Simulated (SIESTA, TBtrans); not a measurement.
# Green-function transport: 5 atomic layers of AlAs(001), As-terminated, between Au(100) leads (relaxed at zero bias, lead layers held), part 2 of 2

Aim: how much does the transmission of 5 atomic layers of AlAs(001), As-terminated, between Au(100) leads (relaxed at zero bias, lead layers held) hang on the level of theory, and what does each level cost? The current runs along the third cell vector; the first and last atoms are layers of the leads.

SIESTA 5.4.2 and TBtrans 5.4.2; PBE, numerical atomic orbitals (DZP), PseudoDojo norm-conserving files converted to PSML; other levels are named step by step (the session's first sound run).

So far, conductance (G₀): step 5 (T(E) at 0 V, case PBE, DZP, periodic) 0.312. Also open channels of the lead: step 5 1.92.

**6. The junction at zero bias, case basis SZP**

This step: PBE, numerical atomic orbitals (SZP), PseudoDojo norm-conserving files converted to PSML; periodic run of the junction (SIESTA 5.4.2).

Changed here: basis SZP. A smaller basis is cheaper as a rule and a larger one more complete; the conductance shows what that is worth. The electrode was run again at this level first.

The input, DEV.fdf:

```
SystemLabel DEV
NumberOfAtoms 31
NumberOfSpecies 3
%block ChemicalSpeciesLabel
  1 79 Au
  2 33 As
  3 13 Al
%endblock ChemicalSpeciesLabel
LatticeConstant 1.0 Ang
%block LatticeVectors
  4.170000 0.000000 0.000000
  0.000000 4.170000 0.000000
  0.000000 0.000000 33.805498
%endblock LatticeVectors
AtomicCoordinatesFormat Ang
%block AtomicCoordinatesAndAtomicSpecies
  0.000000 0.000000 1.042500 1
  2.085000 2.085000 1.042500 1
  2.085000 0.000000 3.127500 1
  0.000000 2.085000 3.127500 1
  0.000000 0.000000 5.212500 1
  2.085000 2.085000 5.212500 1
  2.085000 0.000000 7.297500 1
  0.000000 2.085000 7.297500 1
  0.000000 0.000000 9.339099 1
  2.085000 2.085000 9.321102 1
  2.085000 0.000000 11.279575 1
  0.000000 2.085000 11.524235 1
  -0.000000 0.000000 13.186073 2
  2.085000 0.000000 14.519464 3
  2.085000 2.085000 15.864163 2
  -0.000000 2.085000 17.204542 3
  -0.000000 -0.000000 18.540351 2
  2.085000 0.000000 20.193854 1
  0.000000 2.085000 20.439947 1
  0.000000 0.000000 22.386804 1
  2.085000 2.085000 22.405243 1
  2.085000 0.000000 24.446928 1
  0.000000 2.085000 24.454781 1
  0.000000 0.000000 26.507998 1
  2.085000 2.085000 26.507998 1
  2.085000 0.000000 28.592998 1
  0.000000 2.085000 28.592998 1
  0.000000 0.000000 30.677998 1
  2.085000 2.085000 30.677998 1
  2.085000 0.000000 32.762998 1
  0.000000 2.085000 32.762998 1
%endblock AtomicCoordinatesAndAtomicSpecies
XC.Functional GGA
XC.Authors PBE
PAO.BasisSize SZP
PAO.EnergyShift 0.01 Ry
PAO.SplitNorm 0.15
Mesh.Cutoff 300 Ry
ElectronicTemperature 300 K
Spin non-polarized
MaxSCFIterations 200
SCF.MustConverge true
SCF.DM.Tolerance 0.0001
SCF.H.Tolerance 0.001 eV
SCF.Mixer.Method Pulay
SCF.Mixer.Weight 0.05
SCF.Mixer.History 10
WriteMullikenPop 1
%block kgrid.MonkhorstPack
  6 0 0 0.0
  0 6 0 0.0
  0 0 2 0.0
%endblock kgrid.MonkhorstPack
%block TS.Elecs
  Left
  Right
%endblock TS.Elecs
%block TS.Elec.Left
  HS ELEC.TSHS
  DM-init bulk
  chemical-potential Left
  semi-inf-direction -A3
  electrode-position 1
  bulk true
  Eta 0.0001 eV
  Out-of-core true
  tbt.Out-of-core false
%endblock TS.Elec.Left
%block TS.Elec.Right
  HS ELEC.TSHS
  DM-init bulk
  chemical-potential Right
  semi-inf-direction +A3
  electrode-position end -1
  bulk true
  Eta 0.0001 eV
  Out-of-core true
  tbt.Out-of-core false
%endblock TS.Elec.Right
%block TS.ChemPots
  Left
  Right
%endblock TS.ChemPots
%block TS.ChemPot.Left
  mu V/2
  contour.eq
    begin
      C-Left
      T-Left
    end
%endblock TS.ChemPot.Left
%block TS.Contour.C-Left
  part circle
  from -130.0 eV + V/2 to -10 kT + V/2
  points 40
  method g-legendre
%endblock TS.Contour.C-Left
%block TS.Contour.T-Left
  part tail
  from prev to inf
  points 10
  method g-fermi
%endblock TS.Contour.T-Left
%block TS.ChemPot.Right
  mu -V/2
  contour.eq
    begin
      C-Right
      T-Right
    end
%endblock TS.ChemPot.Right
%block TS.Contour.C-Right
  part circle
  from -130.0 eV - V/2 to -10 kT - V/2
  points 40
  method g-legendre
%endblock TS.Contour.C-Right
%block TS.Contour.T-Right
  part tail
  from prev to inf
  points 10
  method g-fermi
%endblock TS.Contour.T-Right
TS.Elecs.Neglect.Principal true
TS.Contours.Eq.Pole 2.5 eV
%block TS.Contours.nEq
  neq
%endblock TS.Contours.nEq
%block TS.Contour.nEq.neq
  part line
  from -|V|/2 - 5 kT to |V|/2 + 5 kT
  delta 0.02 eV
  method mid-rule
%endblock TS.Contour.nEq.neq
Diag.ParallelOverK true
SaveElectrostaticPotential true
DM.UseSaveDM true
SolutionMethod diagon
TS.HS.Save true
```

Launch:

```console
> OMP_NUM_THREADS=1 mpirun -n 4 siesta DEV.fdf > szp.scf0.out
```

It took 82 s on 4 MPI ranks of Intel Xeon Platinum 8252C at 3.80GHz (Skylake/Cascade Lake), shared host; peak memory 1.1 GiB.

Numbers from this step:

```
free energy  : -113586.3012 eV
Fermi energy : -1.977 eV
orbitals     : 398
lead step    : -0.01784 eV
```

Counted from each run's Fermi level, the end layer's on-site energies lie 0.018 eV from those of the bulk electrode, a small step on average. The largest force on an atom between the electrode layers is 0.94 eV/Å.

**7. T(E) at 0 V, case basis SZP**

This step: PBE, numerical atomic orbitals (SZP), PseudoDojo norm-conserving files converted to PSML; Hamiltonian of the periodic cell between leads' self-energies (TBtrans 5.4.2).

The input, TBT.fdf:

```
TS.Voltage 0 eV
TBT.HS DEV.TSHS
%block TBT.k
  12 0 0 0.0
  0 12 0 0.0
  0 0 1 0.0
%endblock TBT.k
%block TBT.Contour.line
  from -1.02 eV to 1.02 eV
  delta 0.04 eV
  method mid-rule
%endblock TBT.Contour.line
TBT.T.Bulk true
TBT.DOS.Gf true
TBT.T.Eig 0
TBT.Elecs.Eta 0.0001 eV
%include DEV.fdf
```

Launch:

```console
> OMP_NUM_THREADS=1 mpirun -n 4 tbtrans TBT.fdf > szp.tbt0.out
```

Elapsed: 75 s, on 4 MPI ranks; peak memory 0.21 GiB.

Numbers from this step:

* transmission at the Fermi level: 0.2623
* open channels of the lead: 1.868
* conductance: 0.2765 G₀
* conductance per area: 1.23e14 S/m²

One spin. The transmission by energy, zero at the Fermi level:

```
energy (eV)  transmission
     -1.000         0.323
     -0.920         0.349
     -0.880         0.396
     -0.800         0.362
     -0.720         0.324
     -0.640         0.274
     -0.600         0.248
     -0.520         0.238
     -0.440         0.263
     -0.360         0.299
     -0.320         0.311
     -0.240         0.327
     -0.160         0.319
     -0.120         0.328
     -0.040         0.281
      0.000         0.262
      0.040         0.275
      0.080         0.286
      0.120         0.267
      0.160         0.275
      0.240         0.347
      0.320         0.306
      0.360         0.299
      0.440         0.278
      0.520         0.269
      0.600         0.270
      0.640         0.273
      0.720         0.284
      0.800         0.300
      0.880         0.324
      0.920         0.337
      1.000         0.361
```

The conductance is 0.276 G0, 11 % under that of the case PBE, DZP, periodic. Per area that is a resistance of 0.00812 Ω µm², or 6.93 fΩ m² once the contact resistance of the lead's 1.885 channels (thermal mean) is taken off.

**8. The ladder of levels**

This step: transmission of one junction over levels of basis, functional and code, with cost (SIESTA post-processed).

The levels are set side by side. They share one geometry, unless a row names other leads, so they differ by the settings that each row names.

Times from shared hosts. Ladder, by row:

```
             level  program  T at E_F, sum over listed spins  conductance (G0)  r.m.s. of T(E) from the first row  core-minutes, all zero-bias steps
PBE, DZP, periodic  TBtrans                           0.3014            0.3118                                  0                              29.48
         basis SZP  TBtrans                           0.2623            0.2765                            0.03815                              11.03
```

1e-10 stands for smaller values and for energies where a level's lead has no channel. Transmission against energy, zero at the Fermi level:

```
energy (eV)  PBE, DZP, periodic  basis SZP
     -1.000               0.333      0.323
     -0.960               0.341      0.334
     -0.880               0.362      0.396
     -0.840               0.403      0.376
     -0.800               0.394      0.362
     -0.720               0.353      0.324
     -0.680               0.335      0.302
     -0.640               0.315      0.274
     -0.560               0.266      0.235
     -0.520               0.255      0.238
     -0.440               0.272      0.263
     -0.400               0.294      0.285
     -0.360               0.309      0.299
     -0.280               0.331      0.322
     -0.240               0.338      0.327
     -0.200               0.342      0.326
     -0.120               0.339      0.328
     -0.080               0.355      0.313
     -0.040               0.327      0.281
      0.000               0.301      0.262
      0.040               0.294      0.275
      0.080               0.319      0.286
      0.120               0.309      0.267
      0.200               0.340      0.308
      0.240               0.384      0.347
      0.280               0.394      0.335
      0.360               0.338      0.299
      0.400               0.328      0.280
      0.440               0.319      0.278
      0.520               0.310      0.269
      0.560               0.311      0.268
      0.640               0.318      0.273
      0.680               0.323      0.278
      0.720               0.332      0.284
      0.800               0.360      0.300
      0.840               0.376      0.311
      0.880               0.389      0.324
      0.960               0.409      0.350
      1.000               0.413      0.361
```

**9. Results**

```yaml
conductance_pbe_dzp_periodic: 0.312 G₀
conductance_basis_szp: 0.276 G₀
largest_force_component_left_on_a_free_atom_in_the_relaxation_shown_at_its_settings: 0.0938 eV/Å
```

What this shows: The conductance is 0.312 G0 by PBE, DZP, periodic and spans 0.276 (basis SZP) to 0.312 G0 (PBE, DZP, periodic) over the 2 levels of the ladder counted here; side tests aren't counted. So the choice hardly matters here. In the case PBE, DZP, periodic the junction passes 16 % of what the lead's channels allow. Among rungs that give a conductance the cost spans 11 to 29 core-minutes on shared hosts, where costs within about 30 % count as alike and the number of cycles enters too; no other level comes within 10 % of the conductance by PBE, DZP, periodic. In the case PBE, DZP, periodic T(E) doesn't run one way near the Fermi level; it lies from 0.29 to 0.35 within 0.08 eV. The transverse mesh and the energy step were not refined, so the conductance is not shown to be converged. The barrier is strained to the lead's lattice, with one termination and registry; semilocal functionals give it too small a gap. Spin-orbit coupling is left out. Of the session's 8 records, 1 is not shown: repeated electrode runs and relaxations, cycles of the same form as earlier ones, some side tests of settings, or summaries that rest on unsound runs.

[Logs are printed without paths, hosts, clocks, repeated set-up lines and the standing remarks that a program may print on its own settings, such as how far it seeks lower states.]

[Hosts, paths, dates, database ids (printed as entryN), source tags and the programs' standing remarks are cut or masked in the printed files.]
